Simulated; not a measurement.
Entries from a set of simulations; values are calculated unless marked as measured.

```xyz
6
Lattice="2.253 2.253 0.000 -2.253 2.253 0.000 2.253 0.000 6.853" Properties=species:S:1:pos:R:3 pbc="T T T" subject="Lattice dynamics of (BP)2(SiC)1 [001] superlattice, started as zinc blende" method="DFT PBE, scalar-relativistic, plane waves, PAW" program="unnamed code" settings_of_one_run="cutoff 420 eV, 8×8×8 k-mesh, fixed occupations" cost="4 runs, 23 min in all on 4 threads of Arm Neoverse V2, shared host (the runs of this entry)" notes="The structure was built from a prototype and need not be the compound’s stable phase. The program’s warnings: field response mesh resolution and symmetry narrowed by fft grid. With the field response the log warns that the k mesh is coarse for the force constants too, so the frequencies may not be converged. In this run the field response is not settled by the k meshes in reach, so its dielectric tensor, Born charges and longitudinal modes are rough. The program warns that the Raman tensors are not converged in the k mesh, so the intensities are rough. The starting cell was built on a prototype and not taken from a measurement, so the phase need not exist. With the macroscopic field of the longitudinal modes the top of the zone-centre spectrum lies at 874 cm⁻¹, against 865 cm⁻¹ without it. Averaged over orientations, the strongest Raman line at 532 nm and 300 K is at 812 cm⁻¹, among the modes without the field; their longitudinal partners can be Raman active too. The tensors are the static, non-resonant ones, while 532 nm light (2.33 eV) lies above the computed gap. These are harmonic frequencies at zero temperature: anharmonic shifts, linewidths and thermal expansion are left out." space_group_after_relaxation_within_0p01_a="Imm2" volume_per_atom="11.6 Å³" gap_on_the_k_mesh="0.624 eV" highest_optical_mode_at_the_zone_centre_no_lo_to_term="865 cm⁻¹" top_of_the_zone_centre_spectrum_with_the_field="874 cm⁻¹" lowest_optical_zone_centre_mode="219 cm⁻¹" mean_high_frequency_dielectric_constant="9.69" mean_static_dielectric_constant="11.0" largest_born_charge_third_of_the_trace="2.26 e" imaginary_modes_at_gamma_the_only_wavevector_solved="none"
B     0.000    0.000   -0.121
B     0.000    2.253    2.185
C     1.127    1.127    5.860
P     1.127    1.127    1.044
P     1.127    3.380    3.310
Si    2.253    2.253    4.854
```

[Logs are printed without paths, hosts, clocks, repeated set-up lines and the standing remarks that a program may print on its own settings, such as how far it seeks lower states.]

[Hosts, paths, dates, database ids (printed as entryN), source tags and the programs' standing remarks are cut or masked in the printed files.]
